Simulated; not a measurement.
# Br on Cr(100): change of the work function

Wanted: Δφ(θ) for Br/Cr(100), starting from the hollow site.

Method: plane-wave DFT, RPBE, built-in PAW.

## 1. Set-up

The cell holds 5 atoms: 5 Cr. Cell: a = 2.880 Å, b = 2.880 Å, c = 23.760 Å, α = 90.0°, β = 90.0°, γ = 90.0°. Vacuum lies along c.

## 2. The clean slab

The bare slab comes first, as the zero from which every change is counted. The two lowest layers are held at bulk places and the upper ones relax. The dipole correction removes the false field that a one-sided slab makes across the periodic vacuum, so each face gets a flat vacuum level of its own.

input.yaml

```yaml
crystal:
  lattice:
    - [2.88, 0.0, 0.0]
    - [0.0, 2.88, 0.0]
    - [0.0, 0.0, 23.76]
  atoms:
    - { symbol: Cr, position: [0.0, 0.0, 0.3787878788], spin: 2.0 }
    - { symbol: Cr, position: [0.5, 0.5, 0.4393939394], spin: -2.0 }
    - { symbol: Cr, position: [0.0, 0.0, 0.5], spin: 2.0 }
    - { symbol: Cr, position: [0.5, 0.5, 0.5606060606], spin: -2.0 }
    - { symbol: Cr, position: [0.0, 0.0, 0.6212121212], spin: 2.0 }
magnetization:
  spin_polarized: true
kpoints:
  mp_grid: { grid: [10, 10, 1] }
hamiltonian:
  xc: rpbe
scf:
  occupations: { method: fermi_dirac, width: 0.1 }
  convergence: { dr2_threshold: 1.0e-08 }
efield:
  axis: 3
  dipole_correction: true
  ramp_position: 0.97
  ramp_width: 0.06
relax:
  f_tol: 0.02
  max_steps: 60
  constraints: [{ sites: [0, 1] }]
output:
  write_potential: true
  write_density: true
  volumetric_format: npy
```

Command:

```console
dft run input.yaml --threads 4 --pin off --max-ram 12288MiB --backend cpu --events-out ev --progress --plain --runs-dir out
```

Numbers of over 12 decimals in the logs are rounded to 6 here.

Log:

```text
Engine: dft, aarch64-unknown-linux-gnu
Pseudopotentials: kind: paw
Pseudopotential: Cr, paw, valence charge 14, recommended cutoff 420 eV (normal), Cr.paw
Functional definition: RPBE
  parameter kappa = 0.804
  parameter beta = 0.066725
  exchange = rpbe_x(kappa = kappa, mu = beta*pi^2/3)
  correlation = pbe_c(beta = beta)
Crystal: 5 atoms, lattice volume = 197.075 Å³
Basis set: ecut = 420 eV, 3843 PW (Γ), exchange–correlation on 40×40×320 points (8 copies of the dense FFT grid, shifted against one another)
Bands: 48, of which v1, the nominal top of the filled ones, is band 35 counted from 1 (34 counted from 0)
Symmetry: 8 space group operations
k-points: 21 of 100
Non-local potential: Cr, projectors of the file, l = 0: 3, l = 1: 2, l = 2: 3, l = 3: 1
PAW form: soft (Blöchl's): semilocal exchange-correlation on the pseudo side does not see the compensation charge
PAW frozen core: Cr, regenerated for the run's functional, and the local potential with it (the file was generated under x = pbe(κ = 0.804, μ = 0.219515), c = pbe(β = 0.066725))
PAW one-centre angular grid: Cr, 590 points (default); XC on 64 Gauss nodes
Initial density: superposition of atomic densities (neutral atoms: chi_scale 0, normalization atom)
Starting moments: Σ|m| = 10 μB on 5 of 5 sites
Initial wavefunctions: pseudopotential atomic-orbital guess
Functional: x = rpbe, c = pbe(β = 0.066725)
SCF iter   1: F=—  HF=-16917.208586 eV  |F-HF|=—  |Δ(HF+E_count)|=         —  Δρ=6.01e-2 (↑5.37e-2 ↓6.01e-2)  dr2=3.25e1  dr2_m=4.38e-1  M=2.548 μB ∫|m|=7.995 μB  β_m=1.00  ethr=3.10e-3  p=0.000 e·Å  D=1.06e-13 V/Å  ΔV_dip=-0.00 eV  dr2_dipole=2.86e-8  V_vac-E_F(+/−)=6.03/6.03 eV  ⟨swp⟩=10.0  Hψ=9604  notcnv=0
Mixer restart at iter 1: flushing history
efield: sawtooth ramp at fractional position 0.9700 (set: `efield.ramp_position`, or a place that a band, a saddle search or an elastic batch's reference lends), width 0.0600; the density the first Hamiltonian is built on has a dipole p = 0.000 e·Å; the dipole correction subtracts the counter field D = 1.06e-13 V/Å, which shifts the + side's vacuum level by -0.00 eV against the − side's; the planar-averaged density in the ramp window peaks in size at 2.0e-6 e/Å³
preconditioner: auto → LDOS  [metal: Δε(μ)=0.032 eV  Ē_g=4.685 eV  σ=0.100 eV  W_gap=0.08  n_scr=36 (ndim 8)  ℏωp=14.5 eV  f_vac=0.603  D(μ)=3.80/eV (n_scr^D=14)]
spin=Collinear: LDOS preconditioning applied to the charge; magnetization (m = ρ↑ − ρ↓) channel mixes plain (no charge-response kernel on spin).
SCF iter   2: F=—  HF=-16908.812743 eV  |F-HF|=—  |Δ(HF+E_count)|=    8.40e0  Δρ=2.44e-2 (↑1.68e-2 ↓2.44e-2)  dr2=5.32e0  dr2_m=1.76e-1  M=2.843 μB ∫|m|=8.743 μB  β_m=0.35  ethr=3.10e-3  p=0.000 e·Å  D=1.50e-5 V/Å  ΔV_dip=-0.00 eV  dr2_dipole=1.61e-7  V_vac-E_F(+/−)=5.03/5.03 eV  ⟨swp⟩=3.2  Hψ=5133  notcnv=0
density mixer auto → msr1: a metal under ldos (density of states about μ 2.45 of a free-electron gas's, 36 screened modes)
SCF iter   3: F=—  HF=-16908.026991 eV  |F-HF|=—  |Δ(HF+E_count)|=   7.86e-1  Δρ=1.59e-2 (↑1.29e-2 ↓1.59e-2)  dr2=4.89e-1  dr2_m=2.67e-1  M=3.074 μB ∫|m|=9.091 μB  β_m=0.61  ethr=3.10e-3  p=0.000 e·Å  D=1.63e-5 V/Å  ΔV_dip=-0.00 eV  dr2_dipole=7.94e-8  V_vac-E_F(+/−)=4.33/4.33 eV  ⟨swp⟩=2.3  Hψ=3442  notcnv=0
SCF iter   4: F=—  HF=-16908.239942 eV  |F-HF|=—  |Δ(HF+E_count)|=   2.13e-1  Δρ=7.22e-3 (↑6.94e-3 ↓7.22e-3)  dr2=1.76e-2  dr2_m=8.65e-2  M=3.456 μB ∫|m|=9.489 μB  β_m=0.81  ethr=6.98e-4  p=0.000 e·Å  D=1.14e-5 V/Å  ΔV_dip=-0.00 eV  dr2_dipole=7.47e-9  V_vac-E_F(+/−)=3.84/3.84 eV  ⟨swp⟩=3.2  Hψ=3531  notcnv=0
SCF iter   5: F=—  HF=-16908.593621 eV  |F-HF|=—  |Δ(HF+E_count)|=         —  Δρ=1.92e-2 (↑1.92e-2 ↓1.39e-2)  dr2=1.32e-1  dr2_m=4.76e-1  M=4.079 μB ∫|m|=11.070 μB  β_m=0.81  ethr=2.52e-5  p=-0.000 e·Å  D=-3.02e-6 V/Å  ΔV_dip=0.00 eV  dr2_dipole=1.53e-8  V_vac-E_F(+/−)=3.67/3.67 eV  ⟨swp⟩=3.0  Hψ=4786  notcnv=0
SCF iter   6: F=—  HF=-16908.505772 eV  |F-HF|=—  |Δ(HF+E_count)|=   8.78e-2  Δρ=7.98e-3 (↑5.72e-3 ↓7.98e-3)  dr2=1.38e-1  dr2_m=6.01e-2  M=4.241 μB ∫|m|=11.693 μB  β_m=0.79  ethr=2.52e-5  p=-0.000 e·Å  D=-2.06e-5 V/Å  ΔV_dip=0.00 eV  dr2_dipole=4.05e-8  V_vac-E_F(+/−)=3.39/3.39 eV  ⟨swp⟩=3.1  Hψ=4755  notcnv=0
SCF iter   7: F=—  HF=-16908.493922 eV  |F-HF|=—  |Δ(HF+E_count)|=   1.19e-2  Δρ=2.85e-3 (↑2.85e-3 ↓1.45e-3)  dr2=1.11e-2  dr2_m=6.35e-3  M=4.125 μB ∫|m|=11.365 μB  β_m=0.80  ethr=2.52e-5  p=-0.000 e·Å  D=-4.93e-6 V/Å  ΔV_dip=0.00 eV  dr2_dipole=3.58e-9  V_vac-E_F(+/−)=3.57/3.57 eV  ⟨swp⟩=2.9  Hψ=4598  notcnv=0  defer=1
SCF iter   8: F=—  HF=-16908.492378 eV  |F-HF|=—  |Δ(HF+E_count)|=   1.54e-3  Δρ=1.30e-3 (↑1.30e-3 ↓7.83e-4)  dr2=1.62e-3  dr2_m=1.78e-3  M=4.121 μB ∫|m|=11.332 μB  β_m=0.73  ethr=1.58e-5  p=-0.000 e·Å  D=-1.79e-6 V/Å  ΔV_dip=0.00 eV  dr2_dipole=1.43e-10  V_vac-E_F(+/−)=3.60/3.60 eV  ⟨swp⟩=2.9  Hψ=4604  notcnv=0  defer=1
SCF iter   9: F=—  HF=-16908.492073 eV  |F-HF|=—  |Δ(HF+E_count)|=   3.06e-4  Δρ=3.39e-4 (↑3.39e-4 ↓3.27e-4)  dr2=1.05e-4  dr2_m=1.88e-4  M=4.126 μB ∫|m|=11.360 μB  β_m=0.81  ethr=2.32e-6  p=-0.000 e·Å  D=-7.63e-7 V/Å  ΔV_dip=0.00 eV  dr2_dipole=9.82e-12  V_vac-E_F(+/−)=3.58/3.58 eV  ⟨swp⟩=2.0  Hψ=2674  notcnv=0  defer=1
SCF iter  10: F=—  HF=-16908.492114 eV  |F-HF|=—  |Δ(HF+E_count)|=   4.19e-5  Δρ=1.62e-4 (↑1.62e-4 ↓1.27e-4)  dr2=1.46e-5  dr2_m=3.47e-5  M=4.131 μB ∫|m|=11.385 μB  β_m=0.72  ethr=1.50e-7  p=-0.000 e·Å  D=-6.10e-7 V/Å  ΔV_dip=0.00 eV  dr2_dipole=7.60e-10  V_vac-E_F(+/−)=3.57/3.57 eV  ⟨swp⟩=2.8  Hψ=3753  notcnv=0  defer=1
SCF iter  11: F=—  HF=-16908.492115 eV  |F-HF|=—  |Δ(HF+E_count)|=   3.86e-7  Δρ=1.10e-4 (↑9.75e-5 ↓1.10e-4)  dr2=6.24e-6  dr2_m=1.76e-5  M=4.132 μB ∫|m|=11.389 μB  β_m=0.86  ethr=2.09e-8  p=-0.000 e·Å  D=-1.78e-7 V/Å  ΔV_dip=0.00 eV  dr2_dipole=2.10e-10  V_vac-E_F(+/−)=3.57/3.57 eV  ⟨swp⟩=2.9  Hψ=3429  notcnv=0  defer=1
SCF iter  12: F=—  HF=-16908.492115 eV  |F-HF|=—  |Δ(HF+E_count)|=   4.78e-7  Δρ=3.11e-5 (↑3.11e-5 ↓1.87e-5)  dr2=6.69e-7  dr2_m=1.02e-6  M=4.132 μB ∫|m|=11.392 μB  β_m=0.93  ethr=8.92e-9  p=-0.000 e·Å  D=-1.83e-7 V/Å  ΔV_dip=0.00 eV  dr2_dipole=2.43e-10  V_vac-E_F(+/−)=3.57/3.57 eV  ⟨swp⟩=3.4  Hψ=4135  notcnv=0  defer=1
SCF iter  13: F=—  HF=-16908.492115 eV  |F-HF|=—  |Δ(HF+E_count)|=   8.45e-8  Δρ=6.60e-6 (↑6.52e-6 ↓6.60e-6)  dr2=2.68e-7  dr2_m=2.47e-8  M=4.132 μB ∫|m|=11.393 μB  β_m=0.75  ethr=9.56e-10  p=0.000 e·Å  D=1.09e-7 V/Å  ΔV_dip=-0.00 eV  dr2_dipole=2.74e-10  V_vac-E_F(+/−)=3.58/3.58 eV  ⟨swp⟩=2.9  Hψ=4041  notcnv=0  defer=1
[...]
efield: sawtooth ramp at fractional position 0.9700 (set: `efield.ramp_position`, or a place that a band, a saddle search or an elastic batch's reference lends), width 0.0600; the density the first Hamiltonian is built on has a dipole p = 0.000 e·Å; the dipole correction subtracts the counter field D = 2.09e-6 V/Å, which shifts the + side's vacuum level by -0.00 eV against the − side's; the planar-averaged density in the ramp window peaks in size at 1.1e-5 e/Å³
preconditioner: auto → LDOS  [metal: Δε(μ)=0.003 eV  Ē_g=3.926 eV  σ=0.100 eV  W_gap=0.01  n_scr=12 (ndim 8)  ℏωp=14.5 eV  f_vac=0.609  D(μ)=3.67/eV (n_scr^D=12)]
spin=Collinear: LDOS preconditioning applied to the charge; magnetization (m = ρ↑ − ρ↓) channel mixes plain (no charge-response kernel on spin).
SCF iter   2: F=—  HF=-16908.512185 eV  |F-HF|=—  |Δ(HF+E_count)|=   3.83e-5  Δρ=1.88e-4 (↑1.88e-4 ↓1.50e-4)  dr2=1.35e-4  dr2_m=2.10e-5  M=4.165 μB ∫|m|=11.712 μB  β_m=0.36  ethr=2.74e-7  p=-0.000 e·Å  D=-2.90e-5 V/Å  ΔV_dip=0.00 eV  dr2_dipole=2.29e-5  V_vac-E_F(+/−)=3.59/3.59 eV  ⟨swp⟩=2.0  Hψ=3357  notcnv=0  defer=1
density mixer auto → msr1: a metal under ldos (density of states about μ 1.96 of a free-electron gas's, 36 screened modes)
SCF iter   3: F=—  HF=-16908.512128 eV  |F-HF|=—  |Δ(HF+E_count)|=   5.72e-5  Δρ=1.20e-4 (↑8.97e-5 ↓1.20e-4)  dr2=5.17e-5  dr2_m=1.22e-5  M=4.165 μB ∫|m|=11.712 μB  β_m=0.56  ethr=1.93e-7  p=-0.000 e·Å  D=-1.09e-5 V/Å  ΔV_dip=0.00 eV  dr2_dipole=1.47e-5  V_vac-E_F(+/−)=3.59/3.59 eV  ⟨swp⟩=1.5  Hψ=2165  notcnv=0  defer=1
SCF iter   4: F=—  HF=-16908.512150 eV  |F-HF|=—  |Δ(HF+E_count)|=   2.19e-5  Δρ=4.25e-5 (↑2.95e-5 ↓4.25e-5)  dr2=7.77e-6  dr2_m=1.00e-6  M=4.167 μB ∫|m|=11.717 μB  β_m=0.53  ethr=7.39e-8  p=0.000 e·Å  D=7.11e-6 V/Å  ΔV_dip=-0.00 eV  dr2_dipole=1.55e-6  V_vac-E_F(+/−)=3.59/3.59 eV  ⟨swp⟩=2.5  Hψ=3118  notcnv=0  defer=1
SCF iter   5: F=—  HF=-16908.512152 eV  |F-HF|=—  |Δ(HF+E_count)|=   2.12e-6  Δρ=2.85e-5 (↑2.85e-5 ↓2.48e-5)  dr2=7.38e-7  dr2_m=1.07e-6  M=4.167 μB ∫|m|=11.720 μB  β_m=0.56  ethr=1.11e-8  p=0.000 e·Å  D=1.02e-5 V/Å  ΔV_dip=-0.00 eV  dr2_dipole=3.42e-10  V_vac-E_F(+/−)=3.59/3.59 eV  ⟨swp⟩=2.1  Hψ=2997  notcnv=0  defer=1
SCF iter   6: F=—  HF=-16908.512154 eV  |F-HF|=—  |Δ(HF+E_count)|=   1.29e-6  Δρ=1.05e-5 (↑9.66e-6 ↓1.05e-5)  dr2=1.01e-7  dr2_m=1.67e-7  M=4.167 μB ∫|m|=11.720 μB  β_m=0.68  ethr=1.05e-9  p=-0.000 e·Å  D=-9.38e-7 V/Å  ΔV_dip=0.00 eV  dr2_dipole=1.00e-8  V_vac-E_F(+/−)=3.59/3.59 eV  ⟨swp⟩=3.1  Hψ=3810  notcnv=0  defer=1
SCF iter   7: F=—  HF=-16908.512154 eV  |F-HF|=—  |Δ(HF+E_count)|=   3.54e-7  Δρ=4.40e-6 (↑4.40e-6 ↓3.83e-6)  dr2=2.93e-8  dr2_m=2.76e-8  M=4.168 μB ∫|m|=11.721 μB  β_m=0.84  ethr=1.44e-10  p=-0.000 e·Å  D=-1.20e-5 V/Å  ΔV_dip=0.00 eV  dr2_dipole=6.26e-9  V_vac-E_F(+/−)=3.59/3.59 eV  ⟨swp⟩=2.9  Hψ=3990  notcnv=0  defer=1
SCF iter   8: F=—  HF=-16908.512154 eV  |F-HF|=—  |Δ(HF+E_count)|=   2.90e-8  Δρ=2.00e-6 (↑2.00e-6 ↓1.63e-6)  dr2=1.27e-8  dr2_m=3.98e-9  M=4.168 μB ∫|m|=11.721 μB  β_m=0.79  ethr=4.18e-11  p=-0.000 e·Å  D=-1.43e-5 V/Å  ΔV_dip=0.00 eV  dr2_dipole=7.83e-10  V_vac-E_F(+/−)=3.59/3.59 eV  ⟨swp⟩=3.3  Hψ=4341  notcnv=0  defer=1
SCF iter   9: F=—  HF=-16908.512154 eV  |F-HF|=—  |Δ(HF+E_count)|=   1.94e-9  Δρ=9.89e-7 (↑9.89e-7 ↓6.99e-7)  dr2=1.55e-9  dr2_m=9.80e-10  M=4.168 μB ∫|m|=11.721 μB  β_m=0.73  ethr=1.81e-11  p=-0.000 e·Å  D=-1.52e-5 V/Å  ΔV_dip=0.00 eV  dr2_dipole=1.17e-10  V_vac-E_F(+/−)=3.59/3.59 eV  ⟨swp⟩=2.6  Hψ=4225  notcnv=0  defer=1
SCF iter  10: F=-16908.512154 eV  HF=-16908.512154 eV  |F-HF|=2.66e-9  |Δ(HF+E_count)|=   1.32e-9  Δρ=4.32e-7 (↑4.32e-7 ↓1.87e-7)  dr2=2.12e-9  dr2_m=6.75e-11  M=4.168 μB ∫|m|=11.721 μB  ethr=2.21e-12  p=-0.000 e·Å  D=-1.54e-5 V/Å  ΔV_dip=0.00 eV  dr2_dipole=6.29e-10  V_vac-E_F(+/−)=3.59/3.59 eV  ⟨swp⟩=5.9  Hψ=10676  notcnv=0
SCF 4 converged in 10 iterations: F = -16908.512154 eV  dr2 = 2.12e-9
relax step   4: F+E_penalty+E_count = -16908.51215398 eV  Δ(F+E_penalty+E_count) = -1.530e-4 eV  max|allowed force component| = 6.208e-3 eV/Å  Δτ_max = 0.0059 Å  (10 SCF iters, accepted)
NSCF: frozen V_eff on 21 k-points
the search or the solves at the SCF's close seem to have found levels that the self-consistency loop had missed (the run counts 1). By its estimate they hold under 1e-12 electrons; where the run keeps them, the occupations were computed again with them
WARN: The output density's exchange-correlation potential varies sharply where the density is thin. Do not read a vacuum level from v_tot or v_xc, or from such a field of the output density. On a cell that repeats whose density bears no net charge and no dipole along the vacuum's axis use v_es (v_loc + v_h of the components); under efield.dipole_correction with no amplitude use v_es + v_field, which holds any externa [...]
SCF converged after 10 iterations
Magnetization: 4.1676 μB (37.0838 up, 32.9162 down)
Absolute magnetization: 11.7212 μB (∫|ρ↑−ρ↓|, with the PAW one-centre terms)
Spin contamination: 2.2414 ħ² per cell (⟨S²⟩ above its minimum at these occupations)
Per-site moments (μB) at R_I (Å): [(2.700180, 1.028838), (-1.740013, 1.028838), (1.548051, 1.038444), (-1.714697, 1.022836), (2.647175, 1.022836)]
Free energy (F): -16908.512154 eV
Harris-Foulkes:  -16908.512154 eV  (|F-HF|=2.66e-9)
Internal energy: -16908.391999 eV  (E = F + TS)
E sigma→0 (E₀):  -16908.452076 eV
Entropy (-TS):   -0.120155 eV (-24.031 meV/atom)
Fermi energy:    3.354590 eV
Dipole field:    D = -0.000049 V/Å  (p = -0.000054 e·Å, saw-weighted, corrected)
Work function:   Φ+ = 3.5879 eV   Φ− = 3.5868 eV
Levels:          The Fermi level and band energies are counted from a zero that moves with the ramp; work functions are not
--- Per-component energies (eV) ---
  E_band       = -1825.789717
  E_kinetic    = 1710.322184
  E_local      = -108493.942843  (includes V_loc(G=0)·N_el)
  E_nonlocal   = 400.941822
  E_hartree    = 53325.492619
  E_xc         = -695.502538
  E_vxc        = -885.002411  (∫ρ·V_xc dr)
  E_paw        = -6006.770281  (= ΣΔE_a)
  E_vpaw       = -1209.098033  (= ΣTr[D̂ρ^β])
  E_aug_tail   = 0.001953  (compensation charges beyond the density's cutoff)
  E_efield     = 0.000000  (sawtooth field / dipole correction)
  E_vefield    = 0.000138  (∫n·V_field dr)
  E_ewald      = 42851.318968
  E_core_change = -0.253882  (= ΣΔE_core)
  E_smearing   = -0.120155  (= −TS)
  E_closure    = -0.000000  (closes the sum)
  Σ components = -16908.512154   (vs F -16908.512154, Δ=0.00e0)
--- Forces (eV/Å), atoms counted from 1 ---
  atom   1  Cr     0.00000000    -0.00000000     0.10522510
  atom   2  Cr    -0.00000000     0.00000000    -0.10755739
  atom   3  Cr     0.00000000    -0.00000000     0.00620797
  atom   4  Cr    -0.00000000    -0.00000000    -0.00139002
  atom   5  Cr    -0.00000000    -0.00000000    -0.00245955
  max |Σ_I F_I| component: 2.61e-5 eV/Å
--- Band table (eV; the first three rows and the last of 42) ---
  k-point 0 ↑: bands = [... 31 lower, 2.4326, 2.4401, 2.4401, 2.4591, 2.4591, 2.7513, 3.0326, 3.3704, ... 9 higher]
  k-point 1 ↑: bands = [... 31 lower, 2.3143, 2.3821, 2.4669, 2.6858, 2.7845, 2.8310, 3.0553, 3.1180, ... 9 higher]
  k-point 2 ↑: bands = [... 31 lower, 2.0807, 2.2992, 2.4588, 2.5739, 2.8713, 3.0203, 3.0439, 3.3235, ... 9 higher]
  k-point 20 ↓: bands = [... 31 lower, 3.3574, 3.3574, 4.2666, 4.2878, 4.5608, 4.6340, 5.1202, 5.5930, ... 9 higher]
--- Relaxed structure (4 steps of the walk, 4 accepted, 0 SCFs on fresh bases) ---
  F+E_penalty+E_count = -16908.51215398 eV   max|allowed force component| = 6.208e-3 eV/Å
  atoms:
    - { symbol: Cr, position: [0.0, 0.0, 0.378788] }
    - { symbol: Cr, position: [0.500000, 0.500000, 0.439394] }
    - { symbol: Cr, position: [2.696244069881653e-18, 0, 0.501682] }
    - { symbol: Cr, position: [0.500000, 0.500000, 0.564491] }
    - { symbol: Cr, position: [4.517094037160721e-18, 0, 0.624030] }
```

Wall time 57 s (4 threads of Arm Neoverse V1, shared host); peak memory 0.68 GiB; 3.7 min of CPU time.

The steps of the relaxation:

```csv
step,energy less that of the first step (eV),largest force component (eV/Å)
1,0.0000,0.4927
2,-0.0186,0.1505
3,-0.0199,0.0422
4,-0.0200,0.0062
```

Forces are held to the 8 operations that the run works with; a distortion that breaks them can't arise in this run.

The atoms that moved most (Å):

```csv
atom,dx,dy,dz,length
Cr4,0.000,0.000,0.092,0.092
Cr5,0.000,0.000,0.067,0.067
Cr3,0.000,0.000,0.040,0.040
```

The relaxed structure:

```cif
data_structure
_symmetry_space_group_name_H-M 'P 1'
_symmetry_Int_Tables_number 1
_cell_length_a 2.8800
_cell_length_b 2.8800
_cell_length_c 23.7600
_cell_angle_alpha 90.000
_cell_angle_beta 90.000
_cell_angle_gamma 90.000
_cell_volume 197.07
loop_
_atom_site_label
_atom_site_type_symbol
_atom_site_fract_x
_atom_site_fract_y
_atom_site_fract_z
_atom_site_occupancy
Cr1 Cr 0.00000 0.00000 0.37879 1
Cr2 Cr 0.50000 0.50000 0.43939 1
Cr3 Cr 0.00000 0.00000 0.50168 1
Cr4 Cr 0.50000 0.50000 0.56449 1
Cr5 Cr 0.00000 0.00000 0.62403 1
```

Numbers from this step:

```
energy at zero smearing   : -16908.4521 eV
total moment              : 4.168 μB
site moments              : 2.700, -1.740, 1.548, -1.715, 2.647 μB
work function, upper face : 3.588 eV
dipole along the normal   : -5.38e-5 e·Å
```

Running mean over 1.44 Å of the planar mean; the ramp of the sawtooth is left out. Table of electron's electrostatic potential energy less the Fermi level by z:

```csv
z (Å),electron's electrostatic potential energy less the Fermi level (eV)
3.0,3.59
3.5,3.59
4.0,3.59
4.5,3.58
5.0,3.58
5.5,3.56
6.0,3.52
6.5,3.39
7.0,3.00
7.5,1.83
8.0,-1.48
8.5,-5.97
9.0,-9.03
9.5,-9.78
10.0,-9.89
10.5,-9.79
11.0,-9.61
11.5,-9.58
12.0,-9.59
12.5,-9.47
13.0,-9.58
13.5,-9.94
14.0,-10.1
14.5,-9.84
15.0,-8.34
15.5,-4.44
16.0,-0.0639
16.5,2.41
17.0,3.18
17.5,3.45
18.0,3.54
18.5,3.57
19.0,3.58
19.5,3.59
20.0,3.59
20.5,3.59
```

Site moment by atom:

```csv
atom,site moment (μB)
Cr1,2.70
Cr2,-1.74
Cr3,1.55
Cr4,-1.71
Cr5,2.65
```

The relaxation took 4 steps and lowered the energy by 0.020 eV; the largest force on the free atoms ends at 0.0062 eV/Å.

The work function of the upper face is 3.59 eV.

(Continued in part 2 of 5.)

[Logs are printed without paths, hosts, clocks, repeated set-up lines and the standing remarks that a program may print on its own settings, such as how far it seeks lower states.]

[Hosts, paths, dates, database ids (printed as entryN), source tags and the programs' standing remarks are cut or masked in the printed files.]

[Maps of the electrostatic potential energy from the program leave out the sawtooth potential of an applied field or a dipole correction, so their vacuum need not be flat; planar profiles and work functions include it.]
